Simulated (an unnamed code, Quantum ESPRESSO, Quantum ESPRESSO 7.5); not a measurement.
# Y2COS MXene, 1 layer: capacitance across a vacuum gap

How does the Fermi level of Y2COS MXene, 1 layer move as charge is added against a counter-electrode?

Method: plane-wave DFT, PBE, GBRV ultrasoft pseudopotentials (geometry by the unnamed code with PAW datasets; geometry under PBE), in Quantum ESPRESSO 7.5.

## Step 1: The structure

The cell holds 5 atoms: 1 S, 2 Y, 1 C and 1 O. Its edges and angles: a = 3.478 Å, b = 3.478 Å, c = 21.897 Å, α = 90.0°, β = 90.0°, γ = 120.0°. It derives from Y2COS. Vacuum lies along c.

## Step 2: Relaxation with the unnamed code

The geometry comes first, from a plane-wave PAW code, so that the later runs on this slab share one structure.

Contents of input.yaml:

```yaml
crystal:
  lattice:
    - [3.47776, 0.0, 0.0]
    - [-1.73888, 3.0118285083, 0.0]
    - [0.0, 0.0, 21.8972203095]
  atoms:
    - { symbol: S, position: [0.3333333333, 0.6666666667, 0.3653431754] }
    - { symbol: "Y", position: [0.6666666667, 0.3333333333, 0.451823211] }
    - { symbol: C, position: [0.0, 0.0, 0.514490135] }
    - { symbol: "Y", position: [0.3333333333, 0.6666666667, 0.577157059] }
    - { symbol: O, position: [0.6666666667, 0.3333333333, 0.6346568246] }
kpoints:
  mp_grid: { grid: [12, 12, 1] }
hamiltonian:
  xc: pbe
scf:
  occupations: { method: fermi_dirac, width: 0.05 }
  convergence: { dr2_threshold: 1.0e-08 }
efield:
  axis: 3
  dipole_correction: true
  ramp_position: 0.97
  ramp_width: 0.04
relax:
  f_tol: 0.01
  cell: { fix: [c, alpha, beta] }
output:
  write_potential: true
  write_density: true
  volumetric_format: npy
```

Launch:

```bash
$ dft run input.yaml --threads 4 --pin off --max-ram 8192MiB --backend cpu --events-out ev --progress --plain --runs-dir out
```

Numbers of over 12 decimals in the logs are rounded to 6 here.

What it wrote:

```text
Warning: relax.cell: scf.convergence.dr2_threshold = 1e-8 eV is looser than the 5e-10 eV advised for a relaxation that steers and ends on the stress (1e-10 eV for each atom of the cell: 5). What an SCF threshold leaves in a stress goes as its square root, and in the free energy as the threshold itself, and one threshold admits the most on a small cell: [figures from the program's tests cut] Set scf.convergence.dr2_threshold to 5e-10 eV or tighter. The threshold is an SCF's pass mark: one that does not reach it within its budget of iterations ends unconverged, or closes short of it on a stop that the run arms, and scf.convergence.dr2_threshold's page says what that costs each kind of run
Engine: dft, aarch64-unknown-linux-gnu
Pseudopotentials: kind: paw
Pseudopotential: S, paw, valence charge 6, recommended cutoff 420 eV (normal), S.paw
Pseudopotential: Y, paw, valence charge 11, recommended cutoff 420 eV (normal), Y.paw
Pseudopotential: C, paw, valence charge 4, recommended cutoff 420 eV (normal), C.paw
Pseudopotential: O, paw, valence charge 6, recommended cutoff 420 eV (normal), O.paw
Functional definition: PBE
  parameter kappa = 0.804
  parameter beta = 0.066725
  exchange = pbe_x(kappa = kappa, mu = beta*pi^2/3)
  correlation = pbe_c(beta = beta)
Crystal: 5 atoms, lattice volume = 229.361 Å³
Basis set: ecut = 420 eV, 4495 PW (Γ), exchange–correlation on 48×48×300 points (8 copies of the dense FFT grid, shifted against one another)
Bands: 24, of which v1, the nominal top of the filled ones, is band 19 counted from 1 (18 counted from 0)
Symmetry: 6 space group operations
Space group: P3m1 (ITA 156), of the structure as read, at distance tolerance 6.1e-5 Å
k-points: 19 of 144 (time reversal used)
Non-local potential: S, projectors of the file, l = 0: 2, l = 1: 2, l = 2: 2
Non-local potential: Y, projectors of the file, l = 0: 3, l = 1: 2, l = 2: 2, l = 3: 1
Non-local potential: C, projectors of the file, l = 0: 2, l = 1: 2, l = 2: 1
Non-local potential: O, projectors of the file, l = 0: 2, l = 1: 2, l = 2: 1
PAW form: soft (Blöchl's): semilocal exchange-correlation on the pseudo side does not see the compensation charge
PAW one-centre angular grid: S, 110 points (default); XC on 64 Gauss nodes
PAW one-centre angular grid: Y, 590 points (default); XC on 64 Gauss nodes
PAW one-centre angular grid: C, 110 points (default); XC on 64 Gauss nodes
PAW one-centre angular grid: O, 110 points (default); XC on 64 Gauss nodes
Initial density: superposition of atomic densities (neutral atoms: chi_scale 0, normalization atom), corrected by the library's trained network
Initial wavefunctions: pseudopotential atomic-orbital guess
Functional: x = pbe(κ = 0.804, μ = 0.219515), c = pbe(β = 0.066725)
SCF iter   1: F=—  HF=-9420.137727 eV  |F-HF|=—  |Δ(HF+E_count)|=         —  Δρ=2.26e-2  dr2=1.46e1  ethr=1.77e-3  p=-0.016 e·Å  D=-1.28e-2 V/Å  ΔV_dip=0.28 eV  dr2_dipole=5.25e0  V_vac-E_F(+/−)=7.99/7.71 eV  ⟨swp⟩=8.7  Hψ=2622  notcnv=0
efield: sawtooth ramp at fractional position 0.9700 (set: `efield.ramp_position`, or a place that a band, a saddle search or an elastic batch's reference lends), width 0.0400; the density the first Hamiltonian is built on has a dipole p = -0.016 e·Å; the dipole correction subtracts the counter field D = -1.28e-2 V/Å, which shifts the + side's vacuum level by +0.28 eV against the − side's; the planar-averaged density in the ramp window peaks in size at 1.1e-5 e/Å³
preconditioner: auto → LDOS  [metal: Δε(μ)=0.027 eV  Ē_g=13.697 eV  σ=0.050 eV  W_gap=0.13  n_scr=14 (ndim 8)  ℏωp=14.3 eV  f_vac=0.595  D(μ)=4.61/eV (n_scr^D=12)  β→1.0]
SCF iter   2: F=—  HF=-9419.864174 eV  |F-HF|=—  |Δ(HF+E_count)|=   2.74e-1  Δρ=1.41e-2  dr2=7.26e-1  ethr=1.77e-3  p=-0.050 e·Å  D=-3.95e-2 V/Å  ΔV_dip=0.86 eV  dr2_dipole=4.64e-2  V_vac-E_F(+/−)=8.30/7.44 eV  ⟨swp⟩=3.0  Hψ=932  notcnv=0
SCF iter   3: F=—  HF=-9419.770321 eV  |F-HF|=—  |Δ(HF+E_count)|=   9.39e-2  Δρ=5.59e-3  dr2=1.56e-1  ethr=1.77e-3  p=-0.059 e·Å  D=-4.62e-2 V/Å  ΔV_dip=1.01 eV  dr2_dipole=5.26e-2  V_vac-E_F(+/−)=8.27/7.26 eV  ⟨swp⟩=1.4  Hψ=473  notcnv=0
SCF iter   4: F=—  HF=-9419.754326 eV  |F-HF|=—  |Δ(HF+E_count)|=   1.60e-2  Δρ=1.40e-3  dr2=1.03e-2  ethr=4.10e-4  p=-0.075 e·Å  D=-5.89e-2 V/Å  ΔV_dip=1.29 eV  dr2_dipole=2.09e-3  V_vac-E_F(+/−)=8.34/7.05 eV  ⟨swp⟩=2.0  Hψ=789  notcnv=0
SCF iter   5: F=—  HF=-9419.751958 eV  |F-HF|=—  |Δ(HF+E_count)|=   2.37e-3  Δρ=4.57e-4  dr2=1.07e-3  ethr=2.72e-5  p=-0.081 e·Å  D=-6.39e-2 V/Å  ΔV_dip=1.40 eV  dr2_dipole=2.52e-5  V_vac-E_F(+/−)=8.35/6.95 eV  ⟨swp⟩=2.0  Hψ=677  notcnv=0
SCF iter   6: F=—  HF=-9419.751958 eV  |F-HF|=—  |Δ(HF+E_count)|=   5.43e-7  Δρ=1.84e-4  dr2=1.58e-4  ethr=2.82e-6  p=-0.082 e·Å  D=-6.49e-2 V/Å  ΔV_dip=1.42 eV  dr2_dipole=9.48e-7  V_vac-E_F(+/−)=8.35/6.93 eV  ⟨swp⟩=2.3  Hψ=621  notcnv=0
SCF iter   7: F=—  HF=-9419.751975 eV  |F-HF|=—  |Δ(HF+E_count)|=   1.71e-5  Δρ=5.29e-5  dr2=2.04e-5  ethr=4.15e-7  p=-0.083 e·Å  D=-6.57e-2 V/Å  ΔV_dip=1.44 eV  dr2_dipole=4.23e-8  V_vac-E_F(+/−)=8.35/6.91 eV  ⟨swp⟩=2.1  Hψ=690  notcnv=0
SCF iter   8: F=—  HF=-9419.751959 eV  |F-HF|=—  |Δ(HF+E_count)|=   1.54e-5  Δρ=2.77e-5  dr2=4.80e-6  ethr=5.38e-8  p=-0.083 e·Å  D=-6.58e-2 V/Å  ΔV_dip=1.44 eV  dr2_dipole=7.11e-7  V_vac-E_F(+/−)=8.35/6.91 eV  ⟨swp⟩=1.7  Hψ=565  notcnv=0
SCF iter   9: F=—  HF=-9419.751993 eV  |F-HF|=—  |Δ(HF+E_count)|=   3.39e-5  Δρ=1.36e-5  dr2=1.41e-6  ethr=1.26e-8  p=-0.083 e·Å  D=-6.58e-2 V/Å  ΔV_dip=1.44 eV  dr2_dipole=1.14e-7  V_vac-E_F(+/−)=8.35/6.91 eV  ⟨swp⟩=1.1  Hψ=475  notcnv=0
SCF iter  10: F=—  HF=-9419.751993 eV  |F-HF|=—  |Δ(HF+E_count)|=   9.49e-8  Δρ=2.18e-6  dr2=3.02e-8  ethr=3.70e-9  p=-0.083 e·Å  D=-6.58e-2 V/Å  ΔV_dip=1.44 eV  dr2_dipole=8.41e-11  V_vac-E_F(+/−)=8.35/6.91 eV  ⟨swp⟩=1.6  Hψ=515  notcnv=0
SCF iter  11: F=-9419.751993 eV  HF=-9419.751993 eV  |F-HF|=1.86e-9  |Δ(HF+E_count)|=   4.23e-8  Δρ=7.01e-7  dr2=3.51e-9  ethr=2.63e-11  p=-0.083 e·Å  D=-6.58e-2 V/Å  ΔV_dip=1.44 eV  dr2_dipole=4.42e-10  V_vac-E_F(+/−)=8.35/6.91 eV  ⟨swp⟩=10.0  Hψ=3363  notcnv=0
SCF 1 converged in 11 iterations: F = -9419.751993 eV  dr2 = 3.51e-9
  greatest PAW one-centre occupation: 0.993 electrons in one spin orbital (limit 2), on the Y atom at site 3 (counted from 0), in its partial waves of l = 0
[...]
relax step   6: F+E_penalty+E_count = -9421.41749903 eV  Δ(F+E_penalty+E_count) = -1.744e-3 eV  max|allowed force component| = 1.771e-2 eV/Å  Δτ_max = 0.0159 Å  P = -0.040 GPa  Ω = 249.812 Å³  energy of the carried Pulay correction = -8.872e-3 eV  fix = [c, alpha, beta]  reactions: c -0.071 GPa  (9 SCF iters, accepted)
relax step   7: F+E_penalty+E_count = -9421.41760165 eV  Δ(F+E_penalty+E_count) = -1.026e-4 eV  max|allowed force component| = 5.353e-3 eV/Å  Δτ_max = 0.0017 Å  P = -0.016 GPa  Ω = 249.671 Å³  energy of the carried Pulay correction = -8.813e-3 eV  fix = [c, alpha, beta]  reactions: c -0.051 GPa  (7 SCF iters, accepted)
relax step   8: F+E_penalty+E_count = -9421.43266200 eV  Δ(F+E_penalty+E_count) = -1.506e-2 eV  max|allowed force component| = 4.602e-3 eV/Å  Δτ_max = 0.0000 Å  P = +0.073 GPa  Ω = 249.671 Å³  fix = [c, alpha, beta]  reactions: c -0.002 GPa  stress off target by 1.10e-1 GPa on what of the cell is left free  SCF on the basis re-selected at this cell (its energy is not comparable with the rows above)  (6 SCF iters)
relax step   9: F+E_penalty+E_count = -9421.43248875 eV  Δ(F+E_penalty+E_count) = +1.732e-4 eV  max|allowed force component| = 1.112e-2 eV/Å  Δτ_max = 0.0113 Å  P = +0.020 GPa  Ω = 250.694 Å³  energy of the carried Pulay correction = -4.227e-4 eV  fix = [c, alpha, beta]  reactions: c +0.045 GPa  (8 SCF iters, accepted)
relax step  10: F+E_penalty+E_count = -9421.43260159 eV  Δ(F+E_penalty+E_count) = -1.128e-4 eV  max|allowed force component| = 4.310e-3 eV/Å  Δτ_max = 0.0049 Å  P = -0.005 GPa  Ω = 250.558 Å³  energy of the carried Pulay correction = -3.657e-4 eV  fix = [c, alpha, beta]  reactions: c -0.006 GPa  (8 SCF iters, accepted)
iter 1 solved again at ethr=3.51e-7 eV; its pass at ethr=3.10e-3 eV (dr2=1.33e-4 eV) is discarded
SCF iter   1: F=—  HF=-9421.432729 eV  |F-HF|=—  |Δ(HF+E_count)|=         —  Δρ=2.04e-5  dr2=7.34e-8  ethr=3.51e-7  p=0.105 e·Å  D=7.58e-2 V/Å  ΔV_dip=-1.66 eV  dr2_dipole=4.74e-9  V_vac-E_F(+/−)=5.12/6.78 eV  ⟨swp⟩=4.1  Hψ=3717  notcnv=0
efield: sawtooth ramp at fractional position 0.9700 (set: `efield.ramp_position`, or a place that a band, a saddle search or an elastic batch's reference lends), width 0.0400; the density the first Hamiltonian is built on has a dipole p = 0.105 e·Å; the dipole correction subtracts the counter field D = 7.58e-2 V/Å, which shifts the + side's vacuum level by -1.66 eV against the − side's; the planar-averaged density in the ramp window peaks in size at 1.6e-6 e/Å³
eigensolver tolerance schedule: the retry pair's looser diagonalisation over-reported the residual by 1812.95 of it (diagonalisation noise at 0.26 of the residual, at the tolerance the schedule requests for it); recorded, not acted on — ethr = c·dr2/N_el stays at c = 1.0e-1
preconditioner: auto → LDOS  [metal: Δε(μ)=0.007 eV  Ē_g=8.096 eV  σ=0.050 eV  W_gap=0.04  n_scr=12 (ndim 8)  ℏωp=11.0 eV  f_vac=0.606  D(μ)=4.85/eV (n_scr^D=12)  β→1.0]
SCF iter   2: F=—  HF=-9421.432974 eV  |F-HF|=—  |Δ(HF+E_count)|=   2.45e-4  Δρ=3.38e-6  dr2=1.88e-8  ethr=1.93e-10  p=0.105 e·Å  D=7.58e-2 V/Å  ΔV_dip=-1.66 eV  dr2_dipole=2.89e-10  V_vac-E_F(+/−)=5.12/6.78 eV  ⟨swp⟩=3.1  Hψ=1152  notcnv=0
SCF iter   3: F=-9421.432974 eV  HF=-9421.432974 eV  |F-HF|=4.77e-7  |Δ(HF+E_count)|=   4.70e-7  Δρ=1.35e-6  dr2=4.48e-9  ethr=2.63e-11  p=0.105 e·Å  D=7.58e-2 V/Å  ΔV_dip=-1.66 eV  dr2_dipole=1.00e-10  V_vac-E_F(+/−)=5.12/6.78 eV  ⟨swp⟩=13.7  Hψ=3632  notcnv=0
SCF 11 converged in 3 iterations: F = -9421.432974 eV  dr2 = 4.48e-9
relax step  11: F+E_penalty+E_count = -9421.43297406 eV  Δ(F+E_penalty+E_count) = -3.725e-4 eV  max|allowed force component| = 4.293e-3 eV/Å  Δτ_max = 0.0000 Å  P = -0.004 GPa  Ω = 250.558 Å³  fix = [c, alpha, beta]  reactions: c -0.006 GPa  stress off target by 3.32e-3 GPa on what of the cell is left free  SCF on the basis re-selected at this cell (its energy is not comparable with the rows above)  (3 SCF iters)
basis re-selected at this cell: Δ(F+E_penalty+E_count) = -3.725e-4 eV, ΔP = +0.001 GPa vs the last step (what re-selecting the basis moved, of the pressure what is left beyond the Pulay correction that the steps carried, after the strain that the cell walked since its last selection, with what the two solves' SCF thresholds leave and, on support functions, any second-order correction that the steps lacked; it is no m [...]
WARN: The output density's exchange-correlation potential varies sharply where the density is thin. Do not read a vacuum level from v_tot or v_xc, or from such a field of the output density. On a cell that repeats whose density bears no net charge and no dipole along the vacuum's axis use v_es (v_loc + v_h of the components); under efield.dipole_correction with no amplitude use v_es + v_field, which holds any externa [...]
SCF converged after 3 iterations
Free energy (F): -9421.432974 eV
Harris-Foulkes:  -9421.432974 eV  (|F-HF|=4.77e-7)
Internal energy: -9421.394570 eV  (E = F + TS)
E sigma→0 (E₀):  -9421.413772 eV
Entropy (-TS):   -0.038404 eV (-7.681 meV/atom)
Fermi energy:    -0.891681 eV
Dipole field:    D = 0.075806 V/Å  (p = 0.104966 e·Å, saw-weighted, corrected)
Work function:   Φ+ = 5.1201 eV   Φ− = 6.7801 eV
Levels:          The Fermi level and band energies are counted from a zero that moves with the ramp; work functions are not
--- Per-component energies (eV) ---
  E_band       = -546.895847
  E_kinetic    = 976.722201
  E_local      = -20981.120405  (includes V_loc(G=0)·N_el)
  E_nonlocal   = 203.107865
  E_hartree    = 10023.769496
  E_xc         = -566.057509
  E_vxc        = -639.671474  (∫ρ·V_xc dr)
  E_paw        = -6506.999883  (= ΣΔE_a)
  E_vpaw       = -152.129075  (= ΣTr[D̂ρ^β])
  E_aug_tail   = 0.002433  (compensation charges beyond the density's cutoff)
  E_efield     = 0.003979  (sawtooth field / dipole correction)
  E_vefield    = -1.342870  (∫n·V_field dr)
  E_ewald      = 7429.177254
  E_smearing   = -0.038404  (= −TS)
  E_closure    = -0.000000  (closes the sum)
  Σ components = -9421.432974   (vs F -9421.432974, Δ=0.00e0)
--- Forces (eV/Å), atoms counted from 1 ---
  atom   1  S      0.00000000    -0.00000000     0.00051192
  atom   2  Y      0.00000000     0.00000000     0.00081234
  atom   3  C      0.00000000     0.00000000     0.00259937
  atom   4  Y      0.00000000     0.00000000    -0.00429120
  atom   5  O      0.00000000    -0.00000000     0.00037708
  max |Σ_I F_I| component: 9.50e-6 eV/Å
--- Stress (GPa, compression-positive) ---
       -0.003322       0.000000       0.000000
        0.000000      -0.003322      -0.000000
        0.000000      -0.000000      -0.006190
  P = ⅓ Tr σ = -0.0043 GPa (-0.043 kbar)
--- Band table (eV; the first three rows and the last of 19) ---
  k-point 0: bands = [... 15 lower, -1.7021, -1.7021, -0.9314, 0.0119, 0.0119, 2.9242, 3.1489, 3.2489, ... 1 higher]
  k-point 1: bands = [... 15 lower, -1.9298, -1.6852, -0.7450, -0.3411, -0.1085, 2.9256, 3.1366, 3.3060, ... 1 higher]
  k-point 2: bands = [... 15 lower, -2.1958, -1.6576, -1.1579, -0.5348, -0.3626, 2.6200, 3.3588, 3.4992, ... 1 higher]
  k-point 18: bands = [... 15 lower, -2.6262, -2.3223, -2.0065, -1.5797, -1.2133, 2.9513, 3.9086, 4.0644, ... 1 higher]
--- Relaxed structure (9 steps of the walk, 9 accepted, 2 SCFs on fresh bases) ---
  F+E_penalty+E_count = -9421.43297406 eV   max|allowed force component| = 4.293e-3 eV/Å   (the final SCF, on the basis selected at the relaxed cell)
  cell:  # Å, volume = 250.5577 Å³
    - [3.634914, 0, 0]
    - [-1.817457, 3.147927, 0]
    - [0, 0, 21.8972203095]
  atoms:
    - { symbol: S, position: [0.333333, 0.666667, 0.372807] }
    - { symbol: Y, position: [0.666667, 0.333333, 0.446817] }
    - { symbol: C, position: [-2.2625767645739887e-18, 0, 0.509635] }
    - { symbol: Y, position: [0.333333, 0.666667, 0.591629] }
    - { symbol: O, position: [0.666667, 0.333333, 0.622582] }
```

The job ended after 37 s (4 threads of Arm Neoverse V1, shared host; peak memory 0.58 GiB; 2.3 min of CPU time).

Step by step:

```
step  energy less that of the first step (eV)  largest force component (eV/Å)  pressure (GPa)  volume (Å³)
   1                                   0.0000                          5.5118            1.96       229.36
   2                                  -1.2306                          2.6112            1.22       232.32
   3                                  -1.6190                          0.5422            1.38       242.23
   4                                  -1.6612                          0.2501            0.08       248.96
   5                                  -1.6638                          0.1505            0.08       249.09
   6                                  -1.6655                          0.0177           -0.04       249.81
   7                                  -1.6656                          0.0054           -0.02       249.67
  8*                                  -1.6807                          0.0046            0.07       249.67
   9                                  -1.6805                          0.0111            0.02       250.69
  10                                  -1.6806                          0.0043           -0.01       250.56
 11*                                  -1.6810                          0.0043            0.00       250.56
```

Relaxation steps marked * repeat the geometry before them on a plane-wave basis chosen anew for their cell, so energy and pressure can jump there.

```
cell as run  before  after  change
      a (Å)   3.478  3.635  +4.5 %
      b (Å)   3.478  3.635  +4.5 %
```

The atoms that moved most (Å, along periodic axes as changes of fractional coordinates times the final cell, across vacuum about the mean position):

```
atom     dx     dy      dz  length
  Y4  0.000  0.000   0.317   0.317
  O5  0.000  0.000  -0.264   0.264
  S1  0.000  0.000   0.163   0.163
  Y2  0.000  0.000  -0.110   0.110
  C3  0.000  0.000  -0.106   0.106
```

The relaxed structure:

```xyz
5
Lattice="3.6349 0.0000 0.0000 -1.8175 3.1479 0.0000 0.0000 0.0000 21.8972" Properties=species:S:1:pos:R:3
S     0.0000    2.0986    8.1634
Y     1.8175    1.0493    9.7841
C     0.0000    0.0000   11.1596
Y     0.0000    2.0986   12.9550
O     1.8175    1.0493   13.6328
```

This step gave:

```
free energy                     : -9421.4330 eV
energy at zero smearing         : -9421.4138 eV
smearing term TS                : 0.03840 eV
Fermi energy                    : -0.8917 eV
symmetry operations             : 6
work function of the upper face : 5.120 eV
work function of the lower face : 6.780 eV
dipole along the normal         : 0.1050 e·Å
```

(Continued in part 2 of 6.)

[Logs are printed without paths, hosts, clocks, repeated set-up lines and the standing remarks that a program may print on its own settings, such as how far it seeks lower states.]

[Hosts, paths, dates, database ids (printed as entryN), source tags and the programs' standing remarks are cut or masked in the printed files.]

[Maps of the electrostatic potential energy from the unnamed code leave out the sawtooth potential of an applied field or a dipole correction, so their vacuum need not be flat; planar profiles and work functions include it.]
